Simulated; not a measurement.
# How settings change the result for twisted h-AlN/h-SiC alternating trilayer, 46.83° (114 atoms)

Aim: see how far forces, energy and gap of twisted h-AlN/h-SiC alternating trilayer, 46.83° (114 atoms) move when the settings change, and what each change costs. A setting counts as converged where the r.m.s. difference of forces stays under 1 % of the r.m.s. force.

Calculated with an electronic-structure code; Kohn-Sham DFT, PBE+D3(BJ), PAW (set soft_2), plane waves.

### Step 1. Starting point

The cell holds 114 atoms: 38 Al, 38 N, 19 Si and 19 C. Its edges and angles: a = 13.578 Å, b = 13.578 Å, c = 20.350 Å, α = 90.0°, β = 90.0°, γ = 120.0°. It derives from AlN and SiC. h-AlN (a = 3.13 Å) under h-SiC (a = 3.1 Å), alternating trilayer, commensurate cell of 19 unit cells a layer, twist 46.83 deg, both strained to the mean lattice constant; facing planes 3.16, 3.19 Å apart; 14 Å of vacuum; layers as built, displaced by a Gaussian of 0.01 Å. Regions: layer 1, 38 atoms (19 Al and 19 N); layer 2, 38 atoms (19 Si and 19 C); layer 3, 38 atoms (19 Al and 19 N). Vacuum lies along c.

Before any run, some limits are plain. Only the Γ point is sampled in the main run, in a cell whose shortest periodic width is 12 Å.

### Step 2. Plane-wave single point

This run is the reference for what follows, at a cutoff of 420 eV.

File input.yaml:

```yaml
crystal:
  lattice:
    - [13.578, 0.0, 0.0]
    - [-6.789, 11.75889, 0.0]
    - [0.0, 0.0, 20.35]
  atoms:
    - { symbol: Al, position: [0.17526, 0.77311, 0.34372] }
    - { symbol: "N", position: [0.19408, 0.65144, 0.34386] }
    - { symbol: Al, position: [0.28036, 0.03471, 0.34397] }
    - { symbol: "N", position: [0.29824, 0.91356, 0.3434] }
    - { symbol: Al, position: [0.12217, 0.13874, 0.34316] }
    - { symbol: "N", position: [0.14173, 0.01754, 0.34347] }
    - { symbol: Al, position: [0.2291, 0.40451, 0.3441] }
    - { symbol: "N", position: [0.24615, 0.28161, 0.34398] }
    - { symbol: Al, position: [0.3331, 0.66555, 0.34387] }
    - { symbol: "N", position: [0.35049, 0.54282, 0.3434] }
    - { symbol: Al, position: [0.43691, 0.92925, 0.34462] }
    - { symbol: "N", position: [0.45583, 0.80749, 0.3438] }
    - { symbol: Al, position: [0.3861, 0.29893, 0.34548] }
    - { symbol: "N", position: [0.40352, 0.17436, 0.3446] }
    - { symbol: Al, position: [0.49251, 0.56158, 0.34371] }
    - { symbol: "N", position: [0.50968, 0.43962, 0.34386] }
    - { symbol: Al, position: [0.59698, 0.82376, 0.34406] }
    - { symbol: "N", position: [0.61332, 0.70302, 0.34368] }
    - { symbol: Al, position: [0.70172, 0.08692, 0.34418] }
    - { symbol: "N", position: [0.72038, 0.96662, 0.34408] }
    - { symbol: Al, position: [0.54342, 0.19271, 0.34439] }
    - { symbol: "N", position: [0.56287, 0.07047, 0.34413] }
    - { symbol: Al, position: [0.64916, 0.45569, 0.3434] }
    - { symbol: "N", position: [0.6674, 0.33358, 0.34447] }
    - { symbol: Al, position: [0.75218, 0.71799, 0.34368] }
    - { symbol: "N", position: [0.77052, 0.59607, 0.34355] }
    - { symbol: Al, position: [0.85887, 0.9818, 0.34368] }
    - { symbol: "N", position: [0.87542, 0.85913, 0.34432] }
    - { symbol: Al, position: [0.80769, 0.35205, 0.34382] }
    - { symbol: "N", position: [0.82405, 0.22596, 0.34403] }
    - { symbol: Al, position: [0.91238, 0.61259, 0.34461] }
    - { symbol: "N", position: [0.92821, 0.49043, 0.34374] }
    - { symbol: Al, position: [0.0167, 0.87632, 0.34405] }
    - { symbol: "N", position: [0.03498, 0.75449, 0.34434] }
    - { symbol: Al, position: [0.96605, 0.24487, 0.34355] }
    - { symbol: "N", position: [0.98114, 0.12213, 0.34321] }
    - { symbol: Al, position: [0.06993, 0.50811, 0.34367] }
    - { symbol: "N", position: [0.08746, 0.38618, 0.34359] }
    - { symbol: Si, position: [0.75373, 0.0343, 0.49961] }
    - { symbol: C, position: [0.77281, 0.17496, 0.49939] }
    - { symbol: Si, position: [0.80613, 0.45446, 0.49981] }
    - { symbol: C, position: [0.82545, 0.59699, 0.49838] }
    - { symbol: Si, position: [0.649, 0.19327, 0.49918] }
    - { symbol: C, position: [0.66589, 0.33386, 0.49946] }
    - { symbol: Si, position: [0.48947, 0.92861, 0.49936] }
    - { symbol: C, position: [0.50899, 0.07042, 0.49903] }
    - { symbol: Si, position: [0.70264, 0.61477, 0.4987] }
    - { symbol: C, position: [0.7181, 0.75302, 0.49956] }
    - { symbol: Si, position: [0.54346, 0.35022, 0.49995] }
    - { symbol: C, position: [0.55986, 0.49194, 0.4997] }
    - { symbol: Si, position: [0.38547, 0.08664, 0.49965] }
    - { symbol: C, position: [0.40413, 0.22843, 0.49886] }
    - { symbol: Si, position: [0.59706, 0.77218, 0.49889] }
    - { symbol: C, position: [0.61411, 0.91265, 0.49903] }
    - { symbol: Si, position: [0.43889, 0.50997, 0.5006] }
    - { symbol: C, position: [0.45543, 0.6484, 0.49938] }
    - { symbol: Si, position: [0.28039, 0.24401, 0.49866] }
    - { symbol: C, position: [0.29835, 0.38636, 0.49891] }
    - { symbol: Si, position: [0.12232, 0.98315, 0.50072] }
    - { symbol: C, position: [0.14032, 0.12225, 0.49992] }
    - { symbol: Si, position: [0.33394, 0.66721, 0.49934] }
    - { symbol: C, position: [0.35099, 0.80649, 0.49935] }
    - { symbol: Si, position: [0.17533, 0.40301, 0.49912] }
    - { symbol: C, position: [0.19335, 0.54435, 0.49905] }
    - { symbol: Si, position: [0.01787, 0.14157, 0.49831] }
    - { symbol: C, position: [0.03594, 0.28137, 0.49931] }
    - { symbol: Si, position: [0.85993, 0.87675, 0.49929] }
    - { symbol: C, position: [0.87662, 0.01722, 0.49986] }
    - { symbol: Si, position: [0.22905, 0.82385, 0.49874] }
    - { symbol: C, position: [0.24578, 0.96409, 0.49947] }
    - { symbol: Si, position: [0.06988, 0.56132, 0.49897] }
    - { symbol: C, position: [0.08819, 0.7022, 0.49879] }
    - { symbol: Si, position: [0.91236, 0.29831, 0.49904] }
    - { symbol: C, position: [0.92974, 0.43816, 0.49844] }
    - { symbol: Si, position: [0.9666, 0.7201, 0.4983] }
    - { symbol: C, position: [0.98226, 0.85942, 0.49926] }
    - { symbol: Al, position: [0.17573, 0.77234, 0.65586] }
    - { symbol: "N", position: [0.19363, 0.64883, 0.65537] }
    [... 30 atom lines left out ...]
    - { symbol: Al, position: [0.01726, 0.87737, 0.65577] }
    - { symbol: "N", position: [0.0355, 0.75468, 0.65616] }
    - { symbol: Al, position: [0.9655, 0.24643, 0.65664] }
    - { symbol: "N", position: [0.98211, 0.12297, 0.65641] }
    - { symbol: Al, position: [0.0693, 0.50862, 0.65596] }
    - { symbol: "N", position: [0.08802, 0.38612, 0.65585] }
kpoints:
  mp_grid: { grid: [1, 1, 1] }
hamiltonian:
  xc: pbe
  dispersion: d3bj
scf:
  occupations: { method: gaussian, width: 0.05 }
output:
  forces: true
  populations: true
  dos:
    method: { smearing: { sigma: 0.15 } }
    de: 0.1
    projected:
      site_lists:
        Al: [Al]
        C: [C]
        "N": ["N"]
        Si: [Si]
        layer_1: [0, 1, 2, 3, 4, 5, 6, 7, 8, 9, 10, 11, 12, 13, 14, 15, 16, 17, 18, 19, 20, 21, 22, 23, 24, 25, 26, 27, 28, 29, 30, 31, 32, 33, 34, 35, 36, 37]
        layer_2: [38, 39, 40, 41, 42, 43, 44, 45, 46, 47, 48, 49, 50, 51, 52, 53, 54, 55, 56, 57, 58, 59, 60, 61, 62, 63, 64, 65, 66, 67, 68, 69, 70, 71, 72, 73, 74, 75]
        layer_3: [76, 77, 78, 79, 80, 81, 82, 83, 84, 85, 86, 87, 88, 89, 90, 91, 92, 93, 94, 95, 96, 97, 98, 99, 100, 101, 102, 103, 104, 105, 106, 107, 108, 109, 110, 111, 112, 113]
  eigenvalues: true
  write_density: true
  write_potential: true
  volumetric_format: npy
  elf: true
```

Launch:

```sh
$ dft run input.yaml --threads 4 --pin off --max-ram 8192MiB --backend cpu --events-out ev --progress --plain --runs-dir out
```

Numbers of over 12 decimals in the logs are rounded to 6 here.

The program printed:

```text
Engine: dft, x86_64-unknown-linux-gnu
Pseudopotentials: kind: paw
Pseudopotential: Al, paw, valence charge 3, recommended cutoff 420 eV (normal), Al.paw
Pseudopotential: N, paw, valence charge 5, recommended cutoff 420 eV (normal), N.paw
Pseudopotential: Si, paw, valence charge 4, recommended cutoff 420 eV (normal), Si.paw
Pseudopotential: C, paw, valence charge 4, recommended cutoff 420 eV (normal), C.paw
Functional definition: PBE
  parameter kappa = 0.804
  parameter beta = 0.066725
  exchange = pbe_x(kappa = kappa, mu = beta*pi^2/3)
  correlation = pbe_c(beta = beta)
Crystal: 114 atoms, lattice volume = 3249.126 Å³
Basis set: ecut = 420 eV, 63501 PW (Γ), exchange–correlation on 192×192×288 points (8 copies of the dense FFT grid, shifted against one another)
Bands: 342, of which v1, the nominal top of the filled ones, is band 228 counted from 1 (227 counted from 0)
Symmetry: 1 space group operations
Space group: P1 (ITA 1), of the structure as read, at distance tolerance 1.5e-4 Å
k-points: 1
Non-local potential: Al, projectors of the file, l = 0: 2, l = 1: 2, l = 2: 1
Non-local potential: N, projectors of the file, l = 0: 2, l = 1: 2, l = 2: 1
Non-local potential: Si, projectors of the file, l = 0: 2, l = 1: 2, l = 2: 2
Non-local potential: C, projectors of the file, l = 0: 2, l = 1: 2, l = 2: 1
PAW form: soft (Blöchl's): semilocal exchange-correlation on the pseudo side does not see the compensation charge
PAW one-centre angular grid: Al, 110 points (default); XC on 64 Gauss nodes
PAW one-centre angular grid: N, 110 points (default); XC on 64 Gauss nodes
PAW one-centre angular grid: Si, 110 points (default); XC on 64 Gauss nodes
PAW one-centre angular grid: C, 110 points (default); XC on 64 Gauss nodes
Initial density: superposition of atomic densities (neutral atoms: chi_scale 0, normalization atom), corrected by the library's trained network
Initial wavefunctions: pseudopotential atomic-orbital guess
Functional: x = pbe(κ = 0.804, μ = 0.219515), c = pbe(β = 0.066725)
SCF iter   1: F=—  HF=-51937.928253 eV  |F-HF|=—  |Δ(HF+E_count)|=         —  Δρ=2.41e-3  dr2=5.82e-1  ethr=1.77e-3  ⟨swp⟩=12.0  Hψ=2447  notcnv=0  defer=34
preconditioner: auto → Resta (q_TF=auto, 1.967 Å⁻¹)  ε∞=2.7  [insulator: Δε(μ)=2.137 eV  Ē_g=10.594 eV  σ=0.050 eV  W_gap=1.00  n_scr=438 (ndim 8)  ℏωp=13.9 eV  f_vac=0.486  D(μ)=0.00/eV (n_scr^D=0)  ε∞_Penn≈2.7  vacuum switching on, ρ_ref=8.1e-3 e/Å³]
SCF iter   2: F=—  HF=-51937.848287 eV  |F-HF|=—  |Δ(HF+E_count)|=   8.00e-2  Δρ=1.32e-3  dr2=6.54e-2  ethr=1.28e-4  ⟨swp⟩=2.0  Hψ=456  notcnv=0  defer=104
SCF iter   3: F=—  HF=-51937.855495 eV  |F-HF|=—  |Δ(HF+E_count)|=   7.21e-3  Δρ=6.02e-4  dr2=1.42e-2  ethr=1.43e-5  ⟨swp⟩=2.0  Hψ=420  notcnv=0  defer=104
SCF iter   4: F=—  HF=-51937.858668 eV  |F-HF|=—  |Δ(HF+E_count)|=   3.17e-3  Δρ=1.94e-4  dr2=1.47e-3  ethr=3.12e-6  ⟨swp⟩=2.0  Hψ=357  notcnv=0  defer=104
SCF iter   5: F=—  HF=-51937.858984 eV  |F-HF|=—  |Δ(HF+E_count)|=   3.15e-4  Δρ=6.60e-5  dr2=1.42e-4  ethr=3.22e-7  ⟨swp⟩=2.0  Hψ=463  notcnv=0  defer=104
SCF iter   6: F=—  HF=-51937.858993 eV  |F-HF|=—  |Δ(HF+E_count)|=   9.01e-6  Δρ=3.11e-5  dr2=3.47e-5  ethr=3.12e-8  ⟨swp⟩=2.0  Hψ=453  notcnv=0  defer=104
SCF iter   7: F=—  HF=-51937.859722 eV  |F-HF|=—  |Δ(HF+E_count)|=   7.29e-4  Δρ=1.05e-5  dr2=4.29e-6  ethr=7.61e-9  ⟨swp⟩=2.0  Hψ=419  notcnv=0  defer=104
SCF iter   8: F=—  HF=-51937.859723 eV  |F-HF|=—  |Δ(HF+E_count)|=   1.32e-6  Δρ=3.14e-6  dr2=4.25e-7  ethr=9.42e-10  ⟨swp⟩=2.0  Hψ=524  notcnv=0  defer=107
SCF iter   9: F=-51937.859723 eV  HF=-51937.859723 eV  |F-HF|=7.14e-9  |Δ(HF+E_count)|=   1.57e-7  Δρ=1.09e-6  dr2=4.73e-8  ethr=2.19e-11  ⟨swp⟩=23.0  Hψ=3504  notcnv=0
SCF 1 converged in 9 iterations: F = -51937.859723 eV  dr2 = 4.73e-8
  greatest PAW one-centre occupation: 0.794 electrons in one spin orbital (limit 2), on the N atom at site 17 (counted from 0), in its partial waves of l = 0
WARN: The output density's exchange-correlation potential varies sharply where the density is thin. Do not read a vacuum level from v_tot or v_xc, or from such a field of the output density. On a cell that repeats whose density bears no net charge and no dipole along the vacuum's axis use v_es (v_loc + v_h of the components); [...]
SCF converged after 9 iterations
Free energy (F): -51937.859723 eV
Harris-Foulkes:  -51937.859723 eV  (|F-HF|=7.14e-9)
Internal energy: -51937.859723 eV  (E = F + TS)
E sigma→0 (E₀):  -51937.859723 eV
Fermi energy:    0.965458 eV
--- Per-component energies (eV) ---
  E_band       = -2521.536453
  E_kinetic    = 8448.070805
  E_local      = -135346.154837  (includes V_loc(G=0)·N_el)
  E_nonlocal   = 3130.126571
  E_hartree    = 64179.693303
  E_xc         = -5783.464728
  E_vxc        = -6053.301382  (∫ρ·V_xc dr)
  E_paw        = -34247.413912  (= ΣΔE_a)
  E_vpaw       = -1059.689756  (= ΣTr[D̂ρ^β])
  E_aug_tail   = 0.003872  (compensation charges beyond the density's cutoff)
  E_ewald      = 47701.910374
  E_disp       = -20.631171  (pairwise vdW)
  E_smearing   = -0.000000  (= −TS)
  E_closure    = -0.000000  (closes the sum)
  Σ components = -51937.859723   (vs F -51937.859723, Δ=0.00e0)
--- Forces (eV/Å), atoms counted from 1 ---
  atom   1  Al     0.19976036    -0.08500736     0.07388984
  atom   2  N     -0.22657036    -0.65326336    -0.23837786
  atom   3  Al     0.19620185     0.24328748     0.15942296
  atom   4  N      0.04370772    -0.50135625    -0.16371074
  atom   5  Al    -0.00909581     0.52322428     0.33052862
  atom   6  N     -0.63867445    -0.49982615    -0.13378564
  atom   7  Al    -0.26209685    -0.33715449     0.06671624
  atom   8  N     -0.11275849    -0.69623637    -0.13389031
  atom   9  Al     0.01617292     0.35217485    -0.06724078
  atom  10  N      0.38426103     0.40319256    -0.23067072
  atom  11  Al     0.46511809     0.38024587    -0.12216707
  atom  12  N      0.32705882    -0.25897540    -0.17431786
  atom  13  Al     0.37080238    -0.18185870    -0.04219825
  atom  14  N     -0.26184667     0.19963940    -0.24190410
[...]
atom 113  Al     0.81488840     0.16637929    -0.01198536
  atom 114  N     -0.09725159     0.21647282     0.18342175
  max |Σ_I F_I| component: 6.50e-6 eV/Å
--- Band table (eV) ---
  k-point 0: bands = ["-14.4441", "-14.3099", "-13.8968", "-13.8836", [... 326 levels ...], "6.6599", "6.6817", "6.6897", "6.6969", "6.7066", "6.7238", "6.7623", "6.8163", "6.8270", "6.8281", "6.8534", "6.8617"]
--- Löwdin populations: 114 sites ---
  site symbol       q [e]
     0     Al      1.8574
     1      N      6.0720
     2     Al      1.8440
[...]
113      N      6.0844
  spilling = 0.010254 (of n_electrons = 456.000000)
```

Wall time 42 s (4 threads of AMD EPYC 7R43, shared host); peak memory 3.6 GiB.

The program notes that the exchange-correlation potential is rough where the density is thin.

Numbers from this run:

| Property | Result |
| --- | --- |
| free energy | -51937.8597 eV |
| free energy per atom | -455.5953 eV/atom |
| SCF cycles | 9 |
| r.m.s. force component | 0.3421 eV/Å |
| longest force | 1.334 eV/Å |
| Fermi energy | 0.9655 eV |
| gap (highest filled to lowest empty level) | 1.972 eV |
| potential in mid-vacuum, over the Fermi level | 3.861 eV |
| potential 4.5 Å over the upper face | 3.854 eV |
| potential 4.5 Å under the lower face | 3.868 eV |
| spilling of the projection | 0.01025 |

The r.m.s. force component of 0.34 eV/Å sets the scale for the differences below.

### Step 3. RPW86 exchange with PBE correlation+rVV10

The model changes to rPW86 exchange with PBE correlation+rVV10: the semilocal functional is swapped along with the treatment of dispersion, so the differences belong to both.

This step: Kohn-Sham DFT, rPW86 exchange with PBE correlation+rVV10, PAW (set soft_2), plane waves.

input.yaml: that of step 2 with these lines changed.

```diff
@@ -10,4 +10,4 @@
 hamiltonian:
-  xc: pbe
-  dispersion: d3bj
+  xc: { exchange: rpw86, correlation: pbe }
+  dispersion: rvv10
 scf:
@@ -18,3 +18,3 @@
   dos:
-    method: { smearing: { sigma: 0.15 } }
+    method: { smearing: { sigma: 0.1 } }
     de: 0.1
@@ -30,5 +30 @@
   eigenvalues: true
-  write_density: true
-  write_potential: true
-  volumetric_format: npy
-  elf: true
```

The program printed:

```text
[...]
Crystal: 114 atoms, lattice volume = 3249.126 Å³
Basis set: ecut = 420 eV, 63501 PW (Γ), exchange–correlation on 216×216×320 points (8 copies of the dense FFT grid, shifted against one another)
Bands: 342, of which v1, the nominal top of the filled ones, is band 228 counted from 1 (227 counted from 0)
Symmetry: 1 space group operations
[...]
k-points: 1
[... 5 lines on functional and potentials left out ...]
rVV10 density: all electrons in the spheres
[...]
SCF iter   1: F=—  HF=-52708.864916 eV  |F-HF|=—  |Δ(HF+E_count)|=         —  Δρ=6.54e-3  dr2=1.81e0  ethr=1.77e-3  ⟨swp⟩=8.0  Hψ=1977  notcnv=0  defer=67
[...]
SCF iter  10: F=—  HF=-52708.429489 eV  |F-HF|=—  |Δ(HF+E_count)|=   1.23e-8  Δρ=1.57e-6  dr2=1.14e-7  ethr=2.19e-11  ⟨swp⟩=20.0  Hψ=2963  notcnv=0
SCF iter  11: F=-52708.429489 eV  HF=-52708.429489 eV  |F-HF|=2.91e-11  |Δ(HF+E_count)|=   1.60e-8  Δρ=2.97e-7  dr2=2.94e-9  ethr=2.19e-11  ⟨swp⟩=4.0  Hψ=1018  notcnv=0
SCF 1 converged in 11 iterations: F = -52708.429489 eV  dr2 = 2.94e-9
[...]
SCF converged after 11 iterations
Free energy (F): -52708.429489 eV
[...]
Internal energy: -52708.429489 eV  (E = F + TS)
E sigma→0 (E₀):  -52708.429489 eV
Fermi energy:    0.917070 eV
[...]
Σ components = -52708.429489   (vs F -52708.429489, Δ=0.00e0)
--- Forces (eV/Å), atoms counted from 1 ---
  atom   1  Al     0.19626377    -0.08782044    -0.14230827
  atom   2  N     -0.22477027    -0.65425557    -0.20647810
  atom   3  Al     0.19340019     0.23971619    -0.05552525
  atom   4  N      0.04474969    -0.49692958    -0.12853728
[...]
atom 114  N     -0.09972016     0.21292666     0.15163027
  max |Σ_I F_I| component: 1.37e-5 eV/Å
--- Band table (eV) ---
[...]
--- Löwdin populations: 114 sites ---
  site symbol       q [e]
     0     Al      1.8559
     1      N      6.0766
     2     Al      1.8429
[...]
113      N      6.0886
  spilling = 0.010014 (of n_electrons = 456.000000)
```

Elapsed: 86 s, on 4 threads; peak memory 4.8 GiB; 5.5 min of CPU time.

Keys that differ from the reference: hamiltonian.dispersion = "rvv10", hamiltonian.xc removed, hamiltonian.xc.correlation = "pbe" and hamiltonian.xc.exchange = "rpw86".

Forces differ from the reference by 71 meV/Å r.m.s., 21 % of their size; the gap by +0.012 eV. It took 86 s and 11 cycles; the reference's time can't be set against it, since the two runs asked for unlike analyses.

### Step 4. Accuracy high

The program's preset is set to high. The cutoff stays at 420 eV, so this doesn't test the plane-wave basis.

This step: Kohn-Sham DFT, PBE+D3(BJ), PAW (set soft_2), plane waves.

input.yaml: that of step 3 with these lines changed.

```diff
@@ -10,4 +10,4 @@
 hamiltonian:
-  xc: { exchange: rpw86, correlation: pbe }
-  dispersion: rvv10
+  xc: pbe
+  dispersion: d3bj
 scf:
@@ -18,3 +18,3 @@
   dos:
-    method: { smearing: { sigma: 0.1 } }
+    method: { smearing: { sigma: 0.15 } }
     de: 0.1
@@ -30 +30,2 @@
   eigenvalues: true
+accuracy: high
```

The program printed:

```text
[...]
Crystal: 114 atoms, lattice volume = 3249.126 Å³
Basis set: ecut = 420 eV, 63501 PW (Γ), exchange–correlation on 216×216×320 points (8 copies of the dense FFT grid, shifted against one another)
Bands: 342, of which v1, the nominal top of the filled ones, is band 228 counted from 1 (227 counted from 0)
Symmetry: 1 space group operations
[...]
k-points: 1
[...]
SCF iter   1: F=—  HF=-51937.928629 eV  |F-HF|=—  |Δ(HF+E_count)|=         —  Δρ=2.41e-3  dr2=5.82e-1  ethr=1.77e-3  ⟨swp⟩=12.0  Hψ=2447  notcnv=0  defer=34
[...]
SCF iter   8: F=—  HF=-51937.859723 eV  |F-HF|=—  |Δ(HF+E_count)|=   1.32e-6  Δρ=3.11e-6  dr2=4.21e-7  ethr=9.36e-10  ⟨swp⟩=2.0  Hψ=524  notcnv=0  defer=107
SCF iter   9: F=-51937.859723 eV  HF=-51937.859723 eV  |F-HF|=6.42e-9  |Δ(HF+E_count)|=   1.55e-7  Δρ=1.08e-6  dr2=4.58e-8  ethr=2.19e-11  ⟨swp⟩=18.0  Hψ=2409  notcnv=0
SCF 1 converged in 9 iterations: F = -51937.859723 eV  dr2 = 4.58e-8
[...]
SCF converged after 9 iterations
Free energy (F): -51937.859723 eV
[...]
Internal energy: -51937.859723 eV  (E = F + TS)
E sigma→0 (E₀):  -51937.859723 eV
Fermi energy:    0.965457 eV
[...]
Σ components = -51937.859723   (vs F -51937.859723, Δ=0.00e0)
--- Forces (eV/Å), atoms counted from 1 ---
  atom   1  Al     0.19975958    -0.08500633     0.07389065
  atom   2  N     -0.22656975    -0.65326302    -0.23837831
  atom   3  Al     0.19619991     0.24328811     0.15942319
  atom   4  N      0.04370913    -0.50135647    -0.16371112
[...]
atom 114  N     -0.09725264     0.21647310     0.18342384
  max |Σ_I F_I| component: 2.14e-5 eV/Å
--- Band table (eV) ---
[...]
--- Löwdin populations: 114 sites ---
  site symbol       q [e]
     0     Al      1.8574
     1      N      6.0720
     2     Al      1.8440
[...]
113      N      6.0844
  spilling = 0.010254 (of n_electrons = 456.000000)
```

The job ended after 49 s (4 threads; peak memory 3.9 GiB).

Forces differ from the reference by 0.001 meV/Å r.m.s., 3.0e-4 % of their size. The change had no effect here: energy, forces and cycles are those of the reference.

(Part 1 of 3 ends here.)

[Logs are printed without paths, hosts, clocks, repeated set-up lines and the standing remarks that a program may print on its own settings, such as how far it seeks lower states.]

[Hosts, paths, dates, database ids (printed as entryN), source tags and the programs' standing remarks are cut or masked in the printed files.]
